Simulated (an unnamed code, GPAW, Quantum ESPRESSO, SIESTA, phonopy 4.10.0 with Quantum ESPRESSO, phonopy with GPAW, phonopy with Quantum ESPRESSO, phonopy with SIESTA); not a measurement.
# RbH3Pb (Pm-3m): modes at Γ in several programs

Is this structure of RbH3Pb (Pm-3m) stable at the zone centre, and do the programs agree?

Method: DFT PBE, plane waves, GBRV ultrasoft pseudopotentials (first level), in Quantum ESPRESSO 7.5.

The structure was built from a prototype and need not be the compound's stable phase.

## Step 1: The starting structure

Symmetry: Pm-3m, No. 221, cubic system. The conventional cell has a = 5.025 Å, b = 5.025 Å, c = 5.025 Å, α = 90.00°, β = 90.00°, γ = 90.00°. Nearest to Rb lie 12 H at 3.55 Å. Nearest to Pb lie 6 H at 2.51 Å. H has 2 Pb at 2.51 Å nearest. Farther neighbours are not listed.

Coordinates:

```cif
data_structure
_symmetry_space_group_name_H-M 'Pm-3m'
_symmetry_Int_Tables_number 221
_cell_length_a 5.0246
_cell_length_b 5.0246
_cell_length_c 5.0246
_cell_angle_alpha 90.000
_cell_angle_beta 90.000
_cell_angle_gamma 90.000
_cell_volume 126.85
loop_
_atom_site_label
_atom_site_type_symbol
_atom_site_symmetry_multiplicity
_atom_site_Wyckoff_symbol
_atom_site_fract_x
_atom_site_fract_y
_atom_site_fract_z
_atom_site_occupancy
Rb1 Rb 1 a 0.00000 0.00000 0.00000 1
Pb1 Pb 1 b 0.50000 0.50000 0.50000 1
H1 H 3 c 0.50000 0.50000 0.00000 1
```

## Step 2: A first look

A cheap run with smearing and empty bands tells whether the crystal has a gap, which sets the smearing width and the k meshes later on.

This step: DFT PBE, scalar-relativistic, plane waves, PAW; PAW set soft_1 (unnamed code).

input.yaml reads:

```yaml
crystal:
  lattice:
    - [5.0246, 0.0, 0.0]
    - [0.0, 5.0246, 0.0]
    - [0.0, 0.0, 5.0246]
  atoms:
    - { symbol: Rb, position: [0.0, 0.0, 0.0] }
    - { symbol: Pb, position: [0.5, 0.5, 0.5] }
    - { symbol: H, position: [0.5, 0.5, 0.0] }
    - { symbol: H, position: [0.5, 0.0, 0.5] }
    - { symbol: H, position: [0.0, 0.5, 0.5] }
kpoints:
  mp_grid: { grid: [4, 4, 4] }
hamiltonian:
  xc: pbe
  pseudopotentials: { kind: paw, paw: { folder: soft_1 } }
scf:
  occupations: { method: gaussian, width: 0.1 }
output:
  forces: true
  stress: true
  eigenvalues: true
```

On the command line:

```console
$ dft run input.yaml --threads 4 --pin off --max-ram 9216MiB --backend cpu --events-out ev --progress --plain --runs-dir out
```

Numbers of over 12 decimals in the logs are rounded to 6 here.

The log of the run:

```text
Engine: dft, aarch64-unknown-linux-gnu
Pseudopotentials: kind: paw
Pseudopotential: Rb, paw, valence charge 9, recommended cutoff 420 eV (normal), soft_1/Rb.paw
Pseudopotential: Pb, paw, valence charge 14, recommended cutoff 420 eV (normal), soft_1/Pb.paw
Pseudopotential: H, paw, valence charge 1, recommended cutoff 420 eV (normal), soft_1/H.paw
Functional definition: PBE
  parameter kappa = 0.804
  parameter beta = 0.066725
  exchange = pbe_x(kappa = kappa, mu = beta*pi^2/3)
  correlation = pbe_c(beta = beta)
Crystal: 5 atoms, lattice volume = 126.854 Å³
Basis set: ecut = 420 eV, 2517 PW (Γ), exchange–correlation on 72×72×72 points (8 copies of the dense FFT grid, shifted against one another)
Bands: 18, of which v1, the nominal top of the filled ones, is band 13 counted from 1 (12 counted from 0)
Symmetry: 48 space group operations
Space group: Pm-3m (ITA 221), of the structure as read, at distance tolerance 5.0e-5 Å
[...]
--- Forces (eV/Å), atoms counted from 1 ---
  atom   1  Rb    -0.00000000     0.00000000    -0.00000000
  atom   2  Pb     0.00000000     0.00000000    -0.00000000
  atom   3  H      0.00000000    -0.00000000     0.00000000
  atom   4  H     -0.00000000    -0.00000000    -0.00000000
  atom   5  H      0.00000000     0.00000000     0.00000000
  max |Σ_I F_I| component: 2.59e-29 eV/Å
--- Stress (GPa, compression-positive) ---
       -3.267184       0.000000       0.000000
        0.000000      -3.267184       0.000000
        0.000000       0.000000      -3.267184
  P = ⅓ Tr σ = -3.2672 GPa (-32.672 kbar)
--- Band table (eV; the first three rows and the last of 10) ---
  k-point 0: bands = [... 9 lower, -5.5379, 1.7782, 1.7782, 2.8205, 4.0197, 4.0197, 4.0197, 8.4204, ... 1 higher]
  k-point 1: bands = [... 9 lower, -5.3699, 0.4728, 1.8545, 2.6619, 4.0644, 4.0644, 6.2818, 7.6674, ... 1 higher]
  k-point 2: bands = [... 9 lower, -5.1766, -0.4136, 1.9368, 2.8761, 4.1080, 4.1080, 6.6300, 7.1285, ... 1 higher]
  k-point 9: bands = [... 9 lower, -4.5815, -0.1153, -0.1153, -0.1153, 6.8180, 6.8180, 6.8180, 8.7420, ... 1 higher]
[key lines of the parts left out:]
SCF converged after 8 iterations
Free energy (F): -15222.766945 eV
Fermi energy:    3.447804 eV
```

Elapsed: 0.67 s, on 4 threads of Arm Neoverse V1, shared host; peak memory 0.35 GiB.

Numbers from this step:

* pressure: -3.267 GPa
* gap on the k-mesh: 1.144 eV
* volume per atom: 25.37 Å³

A gap of 1.1 eV opens on this mesh, so the crystal is taken as an insulator; the start stands at -3.3 GPa.

## Step 3: Relaxing the cell, Quantum ESPRESSO PBE

A level has its own equilibrium cell, which is sought here; levels that aren't relaxed below take the first one's cell. Plane waves with GBRV ultrasoft potentials: the basis doesn't move with the atoms and converges with the cutoff.

This step: DFT PBE, plane waves, GBRV ultrasoft pseudopotentials (Quantum ESPRESSO 7.5).

relax.py reads:

```python
import os
import numpy as np
from ase.io import read, write
from ase.calculators.espresso import Espresso, EspressoProfile
from ase.constraints import FixSymmetry
from ase.optimize import BFGS
from ase.filters import FrechetCellFilter

def calculator(label):
    return Espresso(profile=EspressoProfile(command='mpirun -n 4 pw.x -nk 4', pseudo_dir=os.path.abspath('pseudo')), directory=label,
                    pseudopotentials={'Rb': 'Rb.upf', 'Pb': 'Pb.upf', 'H': 'H.upf'}, kpts=(6, 6, 6),
                    input_data=dict(ecutwfc=54.0, ecutrho=324.0, occupations='smearing', smearing='gaussian', degauss=0.002, conv_thr=1e-10,
                                    mixing_beta=0.7, electron_maxstep=200, tprnfor=True, tstress=True, disk_io='none'))

atoms = read('POSCAR')
atoms.set_constraint(FixSymmetry(atoms, symprec=1e-3))
atoms.calc = calculator('relax')
opt = BFGS(FrechetCellFilter(atoms), trajectory='relax.traj')
if not opt.run(fmax=0.002, steps=80):
    raise RuntimeError('relaxation not converged')
print('cell', atoms.cell.cellpar().round(4), 'volume per atom', round(atoms.get_volume() / len(atoms), 4))
```

POSCAR reads:

```
Rb Pb H 
 1.0000000000000000
     5.0246000000000004    0.0000000000000000    0.0000000000000000
     0.0000000000000000    5.0246000000000004    0.0000000000000000
     0.0000000000000000    0.0000000000000000    5.0246000000000004
 Rb  Pb  H  
   1   1   3
Direct
  0.0000000000000000  0.0000000000000000  0.0000000000000000
  0.5000000000000000  0.5000000000000000  0.5000000000000000
  0.5000000000000000  0.5000000000000000  0.0000000000000000
  0.5000000000000000  0.0000000000000000  0.5000000000000000
  0.0000000000000000  0.5000000000000000  0.5000000000000000
```

On the command line:

```console
$ python relax.py
```

The log of the run:

```text
[clock times left out]
Step          Energy          fmax
BFGS:    0    -3003.377443        0.574790
BFGS:    1    -3003.391478        0.565776
BFGS:    2    -3003.658719        0.315988
BFGS:    3    -3003.756890        0.000055
cell [ 4.6307  4.6307  4.6307 90.     90.     90.    ] volume per atom 19.8593
```

Step by step:

```
step  energy less that of the first step (eV)  volume (Å³)
   1                                   0.0000       126.85
   2                                  -0.0140       126.23
   3                                  -0.2813       111.96
   4                                  -0.3794        99.30
```

```
conventional cell, symmetrised  before  after   change
                         a (Å)   5.025  4.631   -7.8 %
                         b (Å)   5.025  4.631   -7.8 %
                         c (Å)   5.025  4.631   -7.8 %
              volume (Å³/atom)   25.37  19.86  -21.7 %
```

The relaxed structure:

```cif
data_structure
_symmetry_space_group_name_H-M 'P 1'
_symmetry_Int_Tables_number 1
_cell_length_a 4.6307
_cell_length_b 4.6307
_cell_length_c 4.6307
_cell_angle_alpha 90.000
_cell_angle_beta 90.000
_cell_angle_gamma 90.000
_cell_volume 99.30
loop_
_atom_site_label
_atom_site_type_symbol
_atom_site_fract_x
_atom_site_fract_y
_atom_site_fract_z
_atom_site_occupancy
Rb1 Rb 0.00000 0.00000 0.00000 1
Pb2 Pb 0.50000 0.50000 0.50000 1
H3 H 0.50000 0.50000 0.00000 1
H4 H 0.50000 0.00000 0.50000 1
H5 H 0.00000 0.50000 0.50000 1
```

Numbers from this step:

| Property | Result |
| --- | --- |
| volume per atom | 19.86 Å³ |

The cutoff is raised for this step, since the stress converges more slowly than the forces and a low one would shrink the cell.

## Step 4: Displaced cells, Quantum ESPRESSO PBE (own cell)

At the zone centre all cells move alike, so single atoms of the unit cell are moved, by 0.01 Å along the few directions that symmetry leaves unlike.

forces.py reads:

```python
import os
import numpy as np
from ase.io import read, write
from ase.calculators.espresso import Espresso, EspressoProfile
from glob import glob

def calculator(label):
    return Espresso(profile=EspressoProfile(command='mpirun -n 4 pw.x -nk 4', pseudo_dir=os.path.abspath('pseudo')), directory=label,
                    pseudopotentials={'Rb': 'Rb.upf', 'Pb': 'Pb.upf', 'H': 'H.upf'}, kpts=(6, 6, 6),
                    input_data=dict(ecutwfc=40.0, ecutrho=240.0, occupations='smearing', smearing='gaussian', degauss=0.002, conv_thr=1e-10,
                                    mixing_beta=0.7, electron_maxstep=200, tprnfor=True, tstress=False, disk_io='none'))

forces = []
for name in sorted(glob('POSCAR-*')):
    atoms = read(name, format='vasp')
    atoms.calc = calculator(name.replace('POSCAR', 'disp'))
    forces.append(atoms.get_forces())
    print(name, 'energy', round(atoms.get_potential_energy(), 6), 'eV  largest force', round(float(abs(forces[-1]).max()), 5), 'eV/A', flush=True)
np.save('forces.npy', np.array(forces))
```

POSCAR reads:

```
Rb Pb H 
 1.0000000000000000
     4.6306793999999991    0.0000000000000000    0.0000000000000000
     0.0000000000000000    4.6306793999999991    0.0000000000000000
     0.0000000000000000    0.0000000000000000    4.6306793999999991
 Rb  Pb  H  
   1   1   3
Direct
  0.0000000000000000  0.0000000000000000  0.0000000000000000
  0.4999999999999999  0.4999999999999999  0.4999999999999999
  0.4999999999999999  0.4999999999999999  0.0000000000000000
  0.4999999999999999  0.0000000000000000  0.4999999999999999
  0.0000000000000000  0.4999999999999999  0.4999999999999999
```

displace.py reads:

```python
import phonopy
from phonopy.interface.calculator import read_crystal_structure, write_supercells_with_displacements

cell, info = read_crystal_structure('POSCAR', interface_mode='vasp')
ph = phonopy.Phonopy(cell, supercell_matrix=[1, 1, 1], primitive_matrix='P')
ph.generate_displacements(distance=0.01)
write_supercells_with_displacements('vasp', ph.supercell, ph.supercells_with_displacements)
ph.save('phonopy_disp.yaml')
print(len(ph.supercells_with_displacements), 'displaced supercells of', len(ph.supercell), 'atoms')
```

On the command line:

```console
$ python displace.py
$ python forces.py
```

The log of the run:

```text
POSCAR-001 energy -3003.751804 eV  largest force 0.0087 eV/A
POSCAR-002 energy -3003.7518 eV  largest force 0.02018 eV/A
POSCAR-003 energy -3003.751904 eV  largest force 0.02251 eV/A
```

The largest force components lie between 0.0087 and 0.023 eV/Å. The forces are taken at 40 Ry, well under the cutoff of the relaxation, so they carry a larger basis error.

## Step 5: Force constants by phonopy, Quantum ESPRESSO PBE (own cell)

Forces over shifts give the constants, symmetry fills in the rest, and the drift of the forces is removed so that the acoustic modes vanish at Γ.

phonons.py reads:

```python
import numpy as np
import phonopy

ph = phonopy.load('phonopy_disp.yaml', produce_fc=False, is_nac=False)
f = np.load('forces.npy')
ph.forces = f - f.mean(axis=1, keepdims=True)
ph.produce_force_constants()
ph.symmetrize_force_constants()
ph.run_qpoints([[0, 0, 0]])
print('THz', np.round(ph.qpoints.frequencies[0], 3))
ph.set_irreps([0, 0, 0], degeneracy_tolerance=0.05)
ph.show_irreps()
```

On the command line:

```console
$ python phonons.py
```

The log of the run:

```text
THz [-28.299 -28.299 -28.299  -0.     -0.      0.      1.598   1.598   1.598
   9.628   9.628   9.628  11.7    11.7    11.7  ]

-------------------------------
  Irreducible representations
-------------------------------
q-point: [0. 0. 0.]
Point group: m-3m
Point group at q-point: m-3m

Original rotation matrices:

     1         2         3         4         5         6
 --------  --------  --------  --------  --------  --------
  1  0  0  -1  0  0   0 -1  0   0  1  0  -1  0  0   1  0  0
  0  1  0   0 -1  0   1  0  0  -1  0  0   0 -1  0   0  1  0
  0  0  1   0  0 -1   0  0  1   0  0 -1   0  0  1   0  0 -1

     7         8         9        10        11        12
 --------  --------  --------  --------  --------  --------
  0  1  0   0 -1  0   1  0  0  -1  0  0   0 -1  0   0  1  0
 -1  0  0   1  0  0   0 -1  0   0  1  0  -1  0  0   1  0  0
  0  0  1   0  0 -1   0  0 -1   0  0  1   0  0 -1   0  0  1

    13        14        15        16        17        18
 --------  --------  --------  --------  --------  --------
 -1  0  0   1  0  0   0  1  0   0 -1  0   0  0  1   0  0 -1
  0  1  0   0 -1  0   1  0  0  -1  0  0   1  0  0  -1  0  0
  0  0 -1   0  0  1   0  0 -1   0  0  1   0  1  0   0 -1  0

    19        20        21        22        23        24
 --------  --------  --------  --------  --------  --------
  0  0  1   0  0 -1   0  0  1   0  0 -1   0  0  1   0  0 -1
  0 -1  0   0  1  0  -1  0  0   1  0  0   0  1  0   0 -1  0
  1  0  0  -1  0  0   0 -1  0   0  1  0  -1  0  0   1  0  0

    25        26        27        28        29        30
 --------  --------  --------  --------  --------  --------
  0  0 -1   0  0  1   0  0 -1   0  0  1   0  0 -1   0  0  1
  1  0  0  -1  0  0   0 -1  0   0  1  0  -1  0  0   1  0  0
  0 -1  0   0  1  0  -1  0  0   1  0  0   0  1  0   0 -1  0

    31        32        33        34        35        36
 --------  --------  --------  --------  --------  --------
  0  0 -1   0  0  1   0  1  0   0 -1  0   1  0  0  -1  0  0
[...]
37        38        39        40        41        42
 --------  --------  --------  --------  --------  --------
[...]
43        44        45        46        47        48
 --------  --------  --------  --------  --------  --------
[...]
Transformation matrix:

 1.000  0.000  0.000
 0.000  1.000  0.000
 0.000  0.000  1.000

Rotation matrices after transformation matrix:

     E         i        C4        S4       C4^2       sgh
 --------  --------  --------  --------  --------  --------
[...]
C4        S4       C4^2       sgh       C2        sgd
 --------  --------  --------  --------  --------  --------
[...]
C4^2       sgh       C2        sgd       C3        S6
 --------  --------  --------  --------  --------  --------
[...]
C2        sgd       C3        S6        C4        S4
 --------  --------  --------  --------  --------  --------
[...]
C3        S6        C2        sgd       C3        S6
 --------  --------  --------  --------  --------  --------
[...]
C4        S4        C3        S6        C4        S4
 --------  --------  --------  --------  --------  --------
[...]
0  1  0   0 -1  0   0  0  1   0  0 -1   0  0  1   0  0 -1
  1  0  0  -1  0  0   1  0  0  -1  0  0   0 -1  0   0  1  0

    C3        S6        C2        sgd       C3        S6
 --------  --------  --------  --------  --------  --------
  0 -1  0   0  1  0  -1  0  0   1  0  0   0 -1  0   0  1  0
  0  0  1   0  0 -1   0  0  1   0  0 -1   0  0 -1   0  0  1
 -1  0  0   1  0  0   0  1  0   0 -1  0   1  0  0  -1  0  0

    C2        sgd       C3        S6        C4        S4
 --------  --------  --------  --------  --------  --------
 -1  0  0   1  0  0   0  1  0   0 -1  0   1  0  0  -1  0  0
  0  0 -1   0  0  1   0  0 -1   0  0  1   0  0 -1   0  0  1
  0 -1  0   0  1  0  -1  0  0   1  0  0   0  1  0   0 -1  0

Character table:

  1 ( -28.299): T1u
    ( 3,   0.0) ( 3, 180.0) ( 1,   0.0) ( 1, 180.0) ( 1, 180.0) ( 1,   0.0)
    ( 1,   0.0) ( 1, 180.0) ( 1, 180.0) ( 1,   0.0) ( 1, 180.0) ( 1,   0.0)
    ( 1, 180.0) ( 1,   0.0) ( 1, 180.0) ( 1,   0.0) ( 0,   0.0) ( 0,   0.0)
    ( 1, 180.0) ( 1,   0.0) ( 0,   0.0) ( 0,   0.0) ( 1,   0.0) ( 1, 180.0)
    ( 0,   0.0) ( 0,   0.0) ( 1, 180.0) ( 1,   0.0) ( 0,   0.0) ( 0,   0.0)
    ( 1,   0.0) ( 1, 180.0) ( 0,   0.0) ( 0,   0.0) ( 1,   0.0) ( 1, 180.0)
    ( 0,   0.0) ( 0,   0.0) ( 1, 180.0) ( 1,   0.0) ( 0,   0.0) ( 0,   0.0)
    ( 1, 180.0) ( 1,   0.0) ( 0,   0.0) ( 0,   0.0) ( 1,   0.0) ( 1, 180.0)

  4 (  -0.000): T1u
    ( 3,   0.0) ( 3, 180.0) ( 1,   0.0) ( 1, 180.0) ( 1, 180.0) ( 1,   0.0)
    ( 1,   0.0) ( 1, 180.0) ( 1, 180.0) ( 1,   0.0) ( 1, 180.0) ( 1,   0.0)
    ( 1, 180.0) ( 1,   0.0) ( 1, 180.0) ( 1,   0.0) ( 0,   0.0) ( 0,   0.0)
    ( 1, 180.0) ( 1,   0.0) ( 0,   0.0) ( 0,   0.0) ( 1,   0.0) ( 1, 180.0)
    ( 0,   0.0) ( 0,   0.0) ( 1, 180.0) ( 1,   0.0) ( 0,   0.0) ( 0,   0.0)
    ( 1,   0.0) ( 1, 180.0) ( 0,   0.0) ( 0,   0.0) ( 1,   0.0) ( 1, 180.0)
    ( 0,   0.0) ( 0,   0.0) ( 1, 180.0) ( 1,   0.0) ( 0,   0.0) ( 0,   0.0)
    ( 1, 180.0) ( 1,   0.0) ( 0,   0.0) ( 0,   0.0) ( 1,   0.0) ( 1, 180.0)

  7 (   1.598): T1u
[...]
10 (   9.628): T2u
[...]
13 (  11.700): T1u
    ( 3,   0.0) ( 3, 180.0) ( 1,   0.0) ( 1, 180.0) ( 1, 180.0) ( 1,   0.0)
    ( 1,   0.0) ( 1, 180.0) ( 1, 180.0) ( 1,   0.0) ( 1, 180.0) ( 1,   0.0)
    ( 1, 180.0) ( 1,   0.0) ( 1, 180.0) ( 1,   0.0) ( 0,   0.0) ( 0,   0.0)
    ( 1, 180.0) ( 1,   0.0) ( 0,   0.0) ( 0,   0.0) ( 1,   0.0) ( 1, 180.0)
    ( 0,   0.0) ( 0,   0.0) ( 1, 180.0) ( 1,   0.0) ( 0,   0.0) ( 0,   0.0)
    ( 1,   0.0) ( 1, 180.0) ( 0,   0.0) ( 0,   0.0) ( 1,   0.0) ( 1, 180.0)
    ( 0,   0.0) ( 0,   0.0) ( 1, 180.0) ( 1,   0.0) ( 0,   0.0) ( 0,   0.0)
    ( 1, 180.0) ( 1,   0.0) ( 0,   0.0) ( 0,   0.0) ( 1,   0.0) ( 1, 180.0)
```

Numbers from this step:

```yaml
highest_optical_zone_centre_mode_no_lo_to_term: 390.3 cm⁻¹
lowest_optical_zone_centre_mode: -943.9 cm⁻¹
```

No LO-TO term; unit eigenvectors of the mass-weighted matrix. The modes at Γ (shares of kinetic energy by element, %) (negative means imaginary):

```
mode  frequency (cm⁻¹)  symmetry  Rb %  Pb %  H %
   1            -943.9       T1u     0     0  100
   2            -943.9       T1u     0     0  100
   3            -943.9       T1u     0     0  100
   4               0.0       T1u    29    70    1
   5               0.0       T1u    29    70    1
   6               0.0       T1u    29    70    1
   7              53.3       T1u    71    28    1
   8              53.3       T1u    71    28    1
   9              53.3       T1u    71    28    1
  10             321.2       T2u     0     0  100
  11             321.2       T2u     0     0  100
  12             321.2       T2u     0     0  100
  13             390.3       T1u     0     1   99
  14             390.3       T1u     0     1   99
  15             390.3       T1u     0     1   99
```

Displacements in mode 3 (-943.9 cm⁻¹), the largest set to 1:
```
Rb1  0.00  0.00  0.00
Pb2  0.00  0.00  0.00
H3   0.00 -0.02  1.00
H4   0.00  0.17 -0.12
H5   0.00 -0.02 -0.12
```

Displacements in mode 13 (390.3 cm⁻¹), the largest set to 1:
```
Rb1  0.00  0.00  0.00
Pb2  0.00  0.01 -0.01
H3   0.00 -0.89  0.24
H4   0.00 -0.21  1.00
H5   0.00 -0.89  1.00
```

The lowest optical mode at Γ is imaginary, 944i cm⁻¹.

## Step 6: Forces on displaced atoms, GPAW PBE

Plane waves don't move with the atoms and converge with the cutoff; the PAW setups add fixed atomic parts.

This step: DFT PBE, scalar-relativistic, plane waves, GPAW PAW setups (GPAW 26.7.0).

forces.py reads:

```python
import os
import numpy as np
from ase.io import read, write
from gpaw import GPAW, PW, FermiDirac
from glob import glob
from ase.parallel import parprint, world

def calculator(label):
    return GPAW(mode=PW(650), xc='PBE', kpts={'size': (6, 6, 6), 'gamma': True}, occupations=FermiDirac(0.01),
                convergence={'forces': 1e-4, 'density': 1e-7}, maxiter=200, txt=label + '.txt')

forces = []
for name in sorted(glob('POSCAR-*')):
    atoms = read(name, format='vasp')
    atoms.calc = calculator(name.replace('POSCAR', 'disp'))
    forces.append(atoms.get_forces())
    parprint(name, 'energy', round(atoms.get_potential_energy(), 6), 'eV  largest force', round(float(abs(forces[-1]).max()), 5), 'eV/A', flush=True)
if world.rank == 0:
    np.save('forces.npy', np.array(forces))
```

POSCAR is that of step 4.

displace.py is that of step 4.

On the command line:

```console
$ python displace.py
$ mpirun -n 4 gpaw python forces.py
```

The log of the run:

```text
POSCAR-001 energy -14.298888 eV  largest force 0.00889 eV/A
POSCAR-002 energy -14.298892 eV  largest force 0.02198 eV/A
POSCAR-003 energy -14.298996 eV  largest force 0.02455 eV/A
```

Numbers from this step:

```
net force left over, by displaced cell : 0, 1.00e-5, 0 eV/Å
```

The largest force components lie between 0.0089 and 0.025 eV/Å.

(Part 1 of 2 ends here.)

[Host names and launcher messages were left out of these logs when they were recorded.]

[Logs are printed without paths, hosts, clocks, repeated set-up lines and the standing remarks that a program may print on its own settings, such as how far it seeks lower states.]

[Hosts, paths, dates, database ids (printed as entryN), source tags and the programs' standing remarks are cut or masked in the printed files.]
